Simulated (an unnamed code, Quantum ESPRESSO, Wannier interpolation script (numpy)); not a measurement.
**1 ML V on W(110), 1 substrate layers: intrinsic Hall effects**

Aim: the intrinsic anomalous Hall and Nernst conductivities of 1 ML V on W(110), 1 substrate layers, and how far they are converged.

Program: the unnamed code. Level of theory: PBEsol, plane waves, spinors with spin–orbit coupling; Wannier interpolation. Results are calculated unless marked as measured.

### 1. Starting point

The cell holds 2 atoms: 1 W and 1 V. Its edges and angles: a = 2.741 Å, b = 2.741 Å, c = 16.200 Å, α = 90.0°, β = 90.0°, γ = 109.5°. pseudomorphic film on a typed substrate lattice, hard-sphere layer spacings, unrelaxed, 14 A of vacuum. Vacuum lies along c.

 

### 2. Self-consistent run

Without spin–orbit coupling the anomalous Hall conductivity of a collinear magnet vanishes, so the run uses two-component states. It also sets the energy scale for the windows of the Wannier step. With the coupling on, the direction of the moments lowers the symmetry and decides which components may be finite. A path through the zone is solved too, as a test for the model.

Starting order: parallel moments, majority spin along (0.00, 0.00, 1.00).

File input.yaml:

```yaml
crystal:
  lattice:
    - [1.582345, -2.237774, 0.0]
    - [1.582345, 2.237774, 0.0]
    - [0.0, 0.0, 16.200497]
  atoms:
    - { symbol: W, position: [0.0, 0.0, 0.432086], spin: 1.0, spin_axis: [0.0, 0.0, 1.0] }
    - { symbol: V, position: [0.5, 0.5, 0.567914], spin: 1.5, spin_axis: [0.0, 0.0, 1.0] }
kpoints:
  mp_grid: { grid: [8, 8, 1] }
  band_path:
    path:
      - [0.0, 0.0, 0.0]
      - [0.5, -0.5, 0.0]
      - [0.6250000269, -0.3749999731, 0.0]
      - [0.3749999731, 0.3749999731, 0.0]
      - [0.0, 0.0, 0.0]
      - [0.5, 0.0, 0.0]
    npoints: 15
scf:
  occupations: { method: fermi_dirac, width: 0.05 }
  n_extra_bands: 27
  max_iter: 120
hamiltonian:
  xc: pbesol
  pseudopotentials: { kind: nc_fr }
magnetization:
  noncollinear: true
  spin_orbit: true
basis:
  ecutwfc: 910.0
output:
  write_bands: true
  eigenvalues: true
checkpoint:
  write: ck
```

On the command line:

```console
dft run input.yaml --threads 2 --pin off --max-ram 6144MiB --backend cpu --events-out ev --progress --plain --runs-dir out
```

Numbers of over 12 decimals in the logs are rounded to 6 here.

The log of the run:

```text
Warning: basis.ecutwfc = 910 eV is below the records' recommended 1142.878222 eV, and the density's cutoff is lower with it unless basis.ecutrho_ratio is high enough to keep the records' density cutoff: compare with a run at a higher cutoff
scf.n_extra_bands = 27 over 27 filled bands (N_el = 27.0): the run solves 54 bands
Engine: dft, aarch64-unknown-linux-gnu
Pseudopotentials: kind: nc_fr
Pseudopotential: W, nc_fr, valence charge 14, recommended cutoff 1006.821291 eV (normal), W.nc_fr.paw (PseudoDojo's, or run here from an input of PseudoDojo's: the run reads no file of this project's for it)
Pseudopotential: V, nc_fr, valence charge 13, recommended cutoff 1142.878222 eV (normal), V.nc_fr.paw (PseudoDojo's, or run here from an input of PseudoDojo's: the run reads no file of this project's for it)
Functional definition: PBEsol
  exchange = pbesol_x
  correlation = pbesol_c
Crystal: 2 atoms, lattice volume = 114.730 Å³
Basis set: ecut = 910 eV, 7147 PW (Γ)
Bands: 54, of which v1, the nominal top of the filled ones, is band 27 counted from 1 (26 counted from 0)
Symmetry: 2 space group operations + 2 with time reversal
Magnetic group: BNS 35.168 (UNI 266), of the structure as read, at distance tolerance 4.9e-5 Å
k-points: 21 of 64 (time reversal used)
Projection manifold: j_resolved (fully-relativistic pseudo-atomic orbitals)
Non-local potential: W, projectors of the file, l = 0: 2, l = 1: 4, l = 2: 4, l = 3: 4
Non-local potential: V, projectors of the file, l = 0: 2, l = 1: 4, l = 2: 4
Initial density: superposition of atomic densities (neutral atoms: chi_scale 0, normalization atom)
Starting moments: Σ|m| = 2.5 μB on 2 of 2 sites
Initial wavefunctions: pseudopotential atomic-orbital guess
Functional: x = pbesol(κ = 0.804, μ = 0.123457), c = pbesol(β = 0.046)
SCF iter   1: F=—  HF=-4071.549483 eV  |F-HF|=—  |Δ(HF+E_count)|=         —  Δρ=5.47e-2  dr2=8.32e0  dr2_m=7.86e-1  ethr=3.10e-3  |M|=1.21e0 ∫|m|=1.22e0 μB  |m|>n=1.1e-1 m-floor=1.1e-1 τ_xc=0.0e0 mc-row=1.1e-1  β_m=0.30  ⟨swp⟩=10.7  Hψ=8147  notcnv=0  defer=263
preconditioner: auto → none  [metal: Δε(μ)=0.032 eV  Ē_g=8.886 eV  σ=0.050 eV  W_gap=0.16  n_scr=10 (ndim 8)  ℏωp=11.5 eV  f_vac=0.586  D(μ)=2.84/eV (n_scr^D=10)  sad-step TF]
SCF iter   2: F=—  HF=-4071.076851 eV  |F-HF|=—  |Δ(HF+E_count)|=   4.73e-1  Δρ=4.35e-2  dr2=4.21e0  dr2_m=4.98e-1  ethr=3.10e-3  |M|=1.05e0 ∫|m|=1.09e0 μB  |m|>n=2.4e-2 m-floor=2.5e-2 τ_xc=1.3e-3 mc-row=2.5e-2 uncertified=19  β_m=0.30  ⟨swp⟩=2.2  Hψ=1552  notcnv=0  defer=312
SCF iter   3: F=—  HF=-4071.027768 eV  |F-HF|=—  |Δ(HF+E_count)|=   4.91e-2  Δρ=5.06e-2  dr2=2.49e1  dr2_m=2.88e-1  ethr=3.10e-3  |M|=9.01e-1 ∫|m|=9.29e-1 μB  |m|>n=2.1e-2 m-floor=2.2e-2 τ_xc=2.0e-3 mc-row=2.2e-2 uncertified=21  β_m=0.30  ⟨swp⟩=6.1  Hψ=2438  notcnv=0  defer=316
SCF iter   4: F=—  HF=-4070.310380 eV  |F-HF|=—  |Δ(HF+E_count)|=   7.17e-1  Δρ=2.27e-2  dr2=6.13e-1  dr2_m=1.36e-1  ethr=3.10e-3  |M|=9.91e-1 ∫|m|=1.04e0 μB  |m|>n=8.6e-6 m-floor=8.6e-6 τ_xc=2.7e-3 mc-row=8.6e-6 uncertified=474  β_m=0.30  ⟨swp⟩=3.3  Hψ=1736  notcnv=0  defer=312
SCF iter   5: F=—  HF=-4070.299790 eV  |F-HF|=—  |Δ(HF+E_count)|=   1.06e-2  Δρ=1.73e-2  dr2=3.79e-2  dr2_m=7.92e-2  ethr=2.27e-3  |M|=9.55e-1 ∫|m|=1.01e0 μB  |m|>n=6.0e-5 m-floor=6.0e-5 τ_xc=2.5e-3 mc-row=6.0e-5 uncertified=279  β_m=0.30  ⟨swp⟩=1.3  Hψ=1009  notcnv=0  defer=312
SCF iter   6: F=—  HF=-4070.308175 eV  |F-HF|=—  |Δ(HF+E_count)|=   8.38e-3  Δρ=1.30e-2  dr2=2.18e-3  dr2_m=4.47e-2  ethr=1.40e-4  |M|=9.39e-1 ∫|m|=1.00e0 μB  |m|>n=0.0e0 m-floor=0.0e0 τ_xc=2.5e-3 mc-row=0.0e0 uncertified=3064  β_m=0.30  ⟨swp⟩=2.6  Hψ=1361  notcnv=0  defer=320
SCF iter   7: F=—  HF=-4070.315866 eV  |F-HF|=—  |Δ(HF+E_count)|=   7.69e-3  Δρ=1.01e-2  dr2=4.05e-3  dr2_m=2.66e-2  ethr=8.08e-6  |M|=9.19e-1 ∫|m|=9.96e-1 μB  |m|>n=1.7e-4 m-floor=1.7e-4 τ_xc=2.3e-3 mc-row=1.7e-4 uncertified=3042  β_m=0.30  ⟨swp⟩=2.5  Hψ=1443  notcnv=0  defer=320
SCF iter   8: F=—  HF=-4070.320714 eV  |F-HF|=—  |Δ(HF+E_count)|=   4.85e-3  Δρ=7.94e-3  dr2=2.63e-3  dr2_m=1.66e-2  ethr=8.08e-6  |M|=8.95e-1 ∫|m|=9.83e-1 μB  |m|>n=7.9e-4 m-floor=7.9e-4 τ_xc=2.3e-3 mc-row=7.9e-4 uncertified=3974  β_m=0.30  ⟨swp⟩=2.1  Hψ=977  notcnv=0  defer=320
Mixer restart at iter 8: flushing history
spin-set hold released at iteration 8 (site moments contracting): the magnetisation degrees of freedom join the quasi-Newton model from the next iteration; the mixer history was flushed
SCF iter   9: F=—  HF=-4070.329516 eV  |F-HF|=—  |Δ(HF+E_count)|=   8.80e-3  Δρ=5.94e-3  dr2=1.94e-1  dr2_m=9.28e-3  ethr=8.08e-6  |M|=9.04e-1 ∫|m|=9.99e-1 μB  |m|>n=9.1e-4 m-floor=9.1e-4 τ_xc=2.3e-3 mc-row=9.1e-4 uncertified=2954  β_m=0.17  ⟨swp⟩=2.0  Hψ=1117  notcnv=0  defer=320  recentre
[...]
SCF iter  15: F=—  HF=-4070.329784 eV  |F-HF|=—  |Δ(HF+E_count)|=   2.45e-4  Δρ=2.24e-4  dr2=1.95e-4  dr2_m=1.35e-5  ethr=8.21e-8  |M|=8.08e-1 ∫|m|=9.28e-1 μB  |m|>n=1.7e-3 m-floor=1.7e-3 τ_xc=2.4e-3 mc-row=1.7e-3 uncertified=1  β_m=0.50  ⟨swp⟩=3.1  Hψ=1608  notcnv=0  defer=320
SCF iter  16: F=—  HF=-4070.329765 eV  |F-HF|=—  |Δ(HF+E_count)|=   1.91e-5  Δρ=1.52e-4  dr2=9.06e-6  dr2_m=6.30e-6  ethr=8.21e-8  |M|=8.04e-1 ∫|m|=9.23e-1 μB  |m|>n=1.7e-3 m-floor=1.7e-3 τ_xc=2.4e-3 mc-row=1.7e-3 uncertified=9  β_m=0.54  ⟨swp⟩=3.1  Hψ=1626  notcnv=0  defer=320
SCF iter  17: F=—  HF=-4070.329769 eV  |F-HF|=—  |Δ(HF+E_count)|=   4.06e-6  Δρ=1.10e-4  dr2=8.83e-6  dr2_m=3.35e-6  ethr=3.36e-8  |M|=8.03e-1 ∫|m|=9.21e-1 μB  |m|>n=1.7e-3 m-floor=1.7e-3 τ_xc=2.4e-3 mc-row=1.7e-3 uncertified=2  β_m=0.57  ⟨swp⟩=3.0  Hψ=1597  notcnv=0  defer=322
SCF iter  18: F=—  HF=-4070.329773 eV  |F-HF|=—  |Δ(HF+E_count)|=   3.73e-6  Δρ=6.58e-5  dr2=2.20e-6  dr2_m=1.17e-6  ethr=3.27e-8  |M|=8.02e-1 ∫|m|=9.17e-1 μB  |m|>n=1.7e-3 m-floor=1.7e-3 τ_xc=2.4e-3 mc-row=1.7e-3 uncertified=4  β_m=0.78  ⟨swp⟩=2.0  Hψ=1072  notcnv=0  defer=322
SCF iter  19: F=—  HF=-4070.329776 eV  |F-HF|=—  |Δ(HF+E_count)|=   2.72e-6  Δρ=3.08e-5  dr2=1.33e-6  dr2_m=2.52e-7  ethr=8.16e-9  |M|=8.01e-1 ∫|m|=9.15e-1 μB  |m|>n=1.7e-3 m-floor=1.7e-3 τ_xc=2.4e-3 mc-row=1.7e-3 uncertified=2  β_m=0.89  ⟨swp⟩=2.2  Hψ=1173  notcnv=0  defer=322
SCF iter  20: F=—  HF=-4070.329776 eV  |F-HF|=—  |Δ(HF+E_count)|=   6.28e-7  Δρ=1.17e-5  dr2=5.54e-7  dr2_m=3.34e-8  ethr=4.94e-9  |M|=8.00e-1 ∫|m|=9.14e-1 μB  |m|>n=1.7e-3 m-floor=1.7e-3 τ_xc=2.4e-3 mc-row=1.7e-3 uncertified=2  β_m=0.77  ⟨swp⟩=2.0  Hψ=1066  notcnv=0  defer=322
SCF iter  21: F=—  HF=-4070.329777 eV  |F-HF|=—  |Δ(HF+E_count)|=   4.44e-7  Δρ=3.99e-5  dr2=1.48e-5  dr2_m=2.06e-8  ethr=2.05e-9  |M|=8.00e-1 ∫|m|=9.14e-1 μB  |m|>n=1.7e-3 m-floor=1.7e-3 τ_xc=2.4e-3 mc-row=1.7e-3  β_m=0.43  ⟨swp⟩=2.1  Hψ=1144  notcnv=0  defer=322  recentre
SCF iter  22: F=—  HF=-4070.329776 eV  |F-HF|=—  |Δ(HF+E_count)|=   4.45e-7  Δρ=6.97e-6  dr2=8.68e-8  dr2_m=1.40e-8  ethr=3.70e-10  |M|=8.00e-1 ∫|m|=9.13e-1 μB  |m|>n=1.7e-3 m-floor=1.7e-3 τ_xc=2.3e-3 mc-row=1.7e-3  β_m=0.57  ⟨swp⟩=21.2  Hψ=9436  notcnv=0
SCF iter  23: F=—  HF=-4070.329776 eV  |F-HF|=—  |Δ(HF+E_count)|=   1.75e-8  Δρ=3.06e-6  dr2=1.54e-8  dr2_m=2.81e-9  ethr=3.21e-10  |M|=8.00e-1 ∫|m|=9.13e-1 μB  |m|>n=1.7e-3 m-floor=1.7e-3 τ_xc=2.4e-3 mc-row=1.7e-3  β_m=0.76  ⟨swp⟩=4.2  Hψ=2656  notcnv=0
SCF iter  24: F=-4070.329776 eV  HF=-4070.329776 eV  |F-HF|=2.15e-9  |Δ(HF+E_count)|=   3.62e-9  Δρ=1.03e-6  dr2=2.99e-9  dr2_m=3.48e-10  ethr=5.70e-11  |M|=7.99e-1 ∫|m|=9.13e-1 μB  |m|>n=1.8e-3 m-floor=1.8e-3 τ_xc=2.4e-3 mc-row=1.8e-3  ⟨swp⟩=4.2  Hψ=2676  notcnv=0
SCF 1 converged in 24 iterations: F = -4070.329776 eV  dr2 = 2.99e-9
NSCF: frozen V_eff on 76 k-points
SCF converged after 24 iterations
Magnetization: |M| = 0.7995 μB,  M = (+0.0000, +0.0000, +0.7995) μB
Absolute magnetization: 0.9132 μB (∫|m|)
  site 0: m = (-0.0000, +0.0000, -0.0342) μB, |m| = 0.0342 μB  (R = 1.12 Å)
  site 1: m = (+0.0000, -0.0000, +0.6139) μB, |m| = 0.6139 μB  (R = 1.12 Å)
Free energy (F): -4070.329776 eV
Harris-Foulkes:  -4070.329776 eV  (|F-HF|=2.15e-9)
Internal energy: -4070.306311 eV  (E = F + TS)
E sigma→0 (E₀):  -4070.318043 eV
Entropy (-TS):   -0.023466 eV (-11.733 meV/atom)
Fermi energy:    1.697398 eV
--- Per-component energies (eV) ---
  E_band       = -706.971371
  E_kinetic    = 1375.784907
  E_local      = -16819.176014  (includes V_loc(G=0)·N_el)
  E_nonlocal   = 353.498730
  E_hartree    = 7499.788964
  E_xc         = -752.714976
  E_vxc        = -616.662439  (∫ρ·V_xc dr)
  E_ewald      = 4272.512078
  E_smearing   = -0.023466  (= −TS)
  E_closure    = 0.000000  (closes the sum)
  Σ components = -4070.329776   (vs F -4070.329776, Δ=0.00e0)
--- Band table (eV; the first three rows and the last of 21) ---
  k-point 0: bands = [... 23 lower, 0.8904, 0.9918, 1.1909, 1.6119, 1.6595, 2.2189, 2.2634, 2.5007, ... 23 higher]
  k-point 1: bands = [... 23 lower, 0.8151, 0.9864, 1.3177, 1.5551, 1.7216, 1.7727, 2.0856, 2.4474, ... 23 higher]
  k-point 2: bands = [... 23 lower, 0.4109, 0.7573, 0.9097, 1.1531, 1.5505, 2.3281, 2.6683, 2.8667, ... 23 higher]
  k-point 20: bands = [... 23 lower, 0.9505, 1.4726, 2.0597, 2.7465, 3.1098, 3.6203, 3.7658, 4.0477, ... 23 higher]
```

It took 3.1 min on 2 threads of Arm Neoverse V2, shared host; peak memory 1.6 GiB; 6.1 min of CPU time.

The column dr2 measures how far the density is from self-consistency, as an energy; F and HF (Harris–Foulkes) agree once it is small.

This step gave:

| Item | Value |
| --- | --- |
| Fermi energy | 1.697 eV |
| magnetization | 0.7995 μB |

Spin moment about the atom, smooth weight 0.5 Å wide by atom:

```
atom  x (μB)  y (μB)  z (μB)   size
  W1   0.000   0.000  -0.027  0.027
  V2   0.000   0.000   0.589  0.589
```

The largest moment ends at 0.59 μB, far under the largest typed one.

The cutoff lies under the one recommended for these potentials, to save time; total energies need not be converged at it.

### 3. The Wannier set

The dense sums are done on a tight-binding model made from this coarse mesh. The frozen window covers the Fermi energy, where the model has to be best; the outer window reaches high to give the trial orbitals states to project on.

Trial orbitals: W 6s, W 6p, W 5d, V 4s, V 4p and V 3d (36 spinor functions). The windows are counted from the Fermi energy of the run before: outer to 38.0 eV above it, frozen to 3.0 eV.

input.yaml, the sections that differ from step 2:

```yaml
kpoints:
  mp_grid: { grid: [8, 8, 1] }
checkpoint:
  read: ck
  post_process_only: true
output:
  wannier:
    kmesh: [5, 5, 1]
    projections:
      - { species: W, l: s, shell: 6 }
      - { species: W, l: p, shell: 6 }
      - { species: W, l: d, shell: 5 }
      - { species: V, l: s, shell: 4 }
      - { species: V, l: p, shell: 4 }
      - { species: V, l: d, shell: 3 }
    seedname: w
    disentanglement:
      window: [-5.31, 39.7]
      frozen_window: [-5.31, 4.7]
      conv_tol: 1.0e-07
      mix: 1.0
    minimise: true
    conv_tol: 1.0e-05
    max_iter: 1500
    write_tb: true
    ahc: { kmesh: [20, 20, 1], sigma_tolerance_s_per_cm: 10.0 }
# crystal, scf, hamiltonian, magnetization, basis: as in step 2
```

The log of the run:

```text
[...]
W: the file doesn't list 6p, so it is added from the neutral free atom
V: the file doesn't list 4p, so it is added from the neutral free atom
[...]
Crystal: 2 atoms, lattice volume = 114.730 Å³
Basis set: ecut = 910 eV, 7147 PW (Γ)
Bands: 54, of which v1, the nominal top of the filled ones, is band 27 counted from 1 (26 counted from 0)
Symmetry: 2 space group operations + 2 with time reversal
[...]
k-points: 21 of 64 (time reversal used)
Projection manifold: j_resolved (fully-relativistic pseudo-atomic orbitals)
[...]
Stability of the state it starts from, as read at its close in the noncollinear treatment: not read negative (Ritz values of 1 − χ₀K, real part plus size of imaginary part, from 0.29 to 0.34, by its mixing steps under the symmetry group of the SCF that read it)
Starting moments: Σ|m| = 2.5 μB on 2 of 2 sites; this step starts from the density that it was given
[...]
NSCF: frozen V_eff on 21 k-points
SCF 1: post-processed at a frozen density
[...]
WARN: eigensolver did not converge (k=9): 2 band(s) unlocked after 2 eigensolves, warm-restarted (20 sweeps on the last) at ethr=2.85e-12 eV (storage-precision floor; scheduled 1.00e-12 eV) (lowest unlocked band 52, counted from 0; max residual 1.64e-3 eV among the unlocked bands, 1.64e-3 eV over every band; other slots of this pass that fall short are told together in one closing line; warning suppressed until the next SCF loop or pass starts)
the Wannier pass solved 11 of the 25 points of its mesh, and has the states at the others by symmetry: states obtained by the crystal's operations at points that were solved too leave a residual of 1.67e-13 eV (read by the count's bands and the next), within 1.67e-5 eV
[...]
post-processed at a frozen density (a non-self-consistent diagonalisation pass)
Frozen density: held to its close (this run's Kohn–Sham map moves it by 1.016 times the closing residual that it is held to, a close tighter than 2.5e-8 e/Å³ being held as that figure; up to 4 times is held)
Magnetization: |M| = 0.7995 μB,  M = (+0.0000, -0.0000, +0.7995) μB
Absolute magnetization: 0.9132 μB (∫|m|)
  site 0: m = (-0.0000, +0.0000, -0.0342) μB, |m| = 0.0342 μB  (R = 1.12 Å)
  site 1: m = (+0.0000, -0.0000, +0.6139) μB, |m| = 0.6139 μB  (R = 1.12 Å)
Free energy (F): -4070.329776 eV
[...]
Internal energy: -4070.306311 eV  (E = F + TS)
E sigma→0 (E₀):  -4070.318043 eV
Entropy (-TS):   -0.023466 eV (-11.733 meV/atom)
Fermi energy:    1.697398 eV
[...]
--- Band table (eV; the first three rows and the last of 21) ---
  k-point 0: bands = [... 23 lower, 0.8904, 0.9918, 1.1909, 1.6119, 1.6595, 2.2189, 2.2634, 2.5007, ... 23 higher]
  k-point 1: bands = [... 23 lower, 0.8151, 0.9864, 1.3177, 1.5551, 1.7216, 1.7727, 2.0856, 2.4474, ... 23 higher]
  k-point 2: bands = [... 23 lower, 0.4109, 0.7573, 0.9097, 1.1531, 1.5505, 2.3281, 2.6683, 2.8667, ... 23 higher]
  k-point 20: bands = [... 23 lower, 0.9505, 1.4726, 2.0597, 2.7465, 3.1098, 3.6203, 3.7658, 4.0477, ... 23 higher]
Wannier search: line search 1 of at most 1500: gauge-dependent spread (as the search counts it) 23.9917831 Å², largest recent change 2.0e1 Å² and fall left 9.8e-1 Å² against conv_tol 1.0e-5 Å², 0 stops escaped
WARN: <dir> 92 periodic images of 92 elements of H(R) lie 4.88e-4 to 1.95e-3 Å beyond their element's nearest image, near the 9.77e-4 Å window within which an element is shared among its images; whether they share it moves the interpolated H(k) by 1.0e-2 eV (Frobenius norm, root mean square over the Brillouin zone); at the model's own mesh points H(k) does not change
```

The job ended after 9.1 min (2 threads; peak memory 2.3 GiB).

Numbers from this step:

- gauge-invariant spread: 30.97 Å²
- total spread: 35.04 Å²
- line searches of the spread: 56
- subspace iterations: 510
- mean miss of frozen states between mesh points: 0.01257 eV

w.ahc.toml

```text
mesh = [20, 20, 1]
sigma_tolerance_s_per_cm = 10.0
# the errors of sigma are of its sum over the zone: they say nothing of the Wannier model that is summed
dis_n_iter = 510
dis_converged = true
minimise_n_iter = 56
minimise_converged = true
minimise_end = "settled"
b_vectors_match_mmn = true
fermi_source = "both-meshes"

[[fermi]]
fermi_ev = 1.6977
sigma_source = "wannier-interpolation"
sigma_s_per_cm = [3.4632, 0.6661, 127.9475]

[fermi.scan]
fermi_ev = 1.6977
bz_sum = "stratified"
sigma_s_per_cm = [3.4632, 0.6661, 127.9475]
sigma_error_s_per_cm = [1.2891, 0.8123, 7.5694]
stratified_sigma_s_per_cm = [3.4632, 0.6661, 127.9475]
stratified_standard_error_s_per_cm = [1.2891, 0.8123, 7.5694]
near_crossing_error_s_per_cm = 9.5683
filled_states_min_max = [9, 13]
cells_refined = 35

[fermi.scan.terms_ang2]
omega_bar = [0.0000, 0.0001, -0.0043]
d_a = [-0.0163, -0.0032, 0.0163]
d_d = [0.0000, 0.0000, -0.6149]
```

The run warns that some states missed the solver's threshold; the test on the path below shows whether that reached the model.

(Part 1 of 2 ends here.)

[Logs and program files are shortened in this print: banners, set-up blocks, solver, clock and traceback lines can be left out without a mark of their own.]

[Logs are printed without paths, hosts, clocks, repeated set-up lines and the standing remarks that a program may print on its own settings, such as how far it seeks lower states.]

[Hosts, paths, dates, database ids (printed as entryN), source tags and the programs' standing remarks are cut or masked in the printed files.]

[Where a cell is said to come from a database of computed structures, the database is the Materials Project.]

[Lattice constants of own cells that a recipe calls measured were typed without a cited source.]

[This study's Quantum ESPRESSO runs used version 7.5.]
